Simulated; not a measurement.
Some values are withheld and marked by numbers in brackets.

```cif
data_p
_symmetry_space_group_name_H-M 'P 1'
_symmetry_Int_Tables_number 1
_cell_length_a 4.3201
_cell_length_b 3.3062
_cell_length_c 44.9381
_cell_angle_alpha 90.000
_cell_angle_beta 90.000
_cell_angle_gamma 90.000
_cell_volume 641.85
loop_
_atom_site_label
_atom_site_type_symbol
_atom_site_fract_x
_atom_site_fract_y
_atom_site_fract_z
_atom_site_occupancy
P1 P 0.07942 0.00000 0.41947 1
P2 P 0.42269 0.50000 0.41948 1
P3 P 0.92340 0.00000 0.46719 1
P4 P 0.57865 0.50000 0.46720 1
P5 P 0.07660 0.50000 0.53281 1
P6 P 0.42135 0.00000 0.53280 1
P7 P 0.92058 0.50000 0.58053 1
P8 P 0.57731 0.00000 0.58052 1
_calc_subject 'The black phosphorene bilayer (AB) between two gates'
_calc_method 'plane-wave DFT, PBE-D3(BJ), built-in PAW (and 2 further levels or steps)'
_calc_program 'unnamed code'
_calc_settings_of_one_run 'cutoff 420 eV, 32×44×1 k-mesh, Fermi-Dirac occupations, smearing width 0.02585 eV, 2 layers, stack black phosphorene bilayer (AB), gates two, alike, added electrons 0, PAW set soft 2, distance from the layer to a gate 5 Å'
_calc_cost '12 runs, 58 min in all on 4 threads of Arm Neoverse V2, shared host (the runs of this entry)'
_calc_notes 'The program’s warnings: xc potential rough in thin density.'
_calc_gap_with_uncharged_gates '0.106 eV'
_calc_gate_voltage_at_10x1e13_holes_per_cm2 '[1]'
_calc_gate_voltage_at_10x1e13_electrons_per_cm2 '+3.56 V'
_calc_total_capacitance_near_8x1e13_holes_per_cm2 '4.20 µF/cm²'
```

**Question.** What are the withheld values?

[1] gate voltage at 10×10¹³ holes per cm² (black phosphorene bilayer, AB): -3.95 V. Putting 10×10¹³ holes per cm² on the layer takes -3.95 V on the gates; how far the Fermi level moves against the bands is taken for single layers without spin and with an even electron count alone.

[Logs are printed without paths, hosts, clocks, repeated set-up lines and the standing remarks that a program may print on its own settings, such as how far it seeks lower states.]

[Hosts, paths, dates, database ids (printed as entryN), source tags and the programs' standing remarks are cut or masked in the printed files.]

[Maps of the electrostatic potential energy from the program leave out the sawtooth potential of an applied field or a dipole correction, so their vacuum need not be flat; planar profiles and work functions include it.]
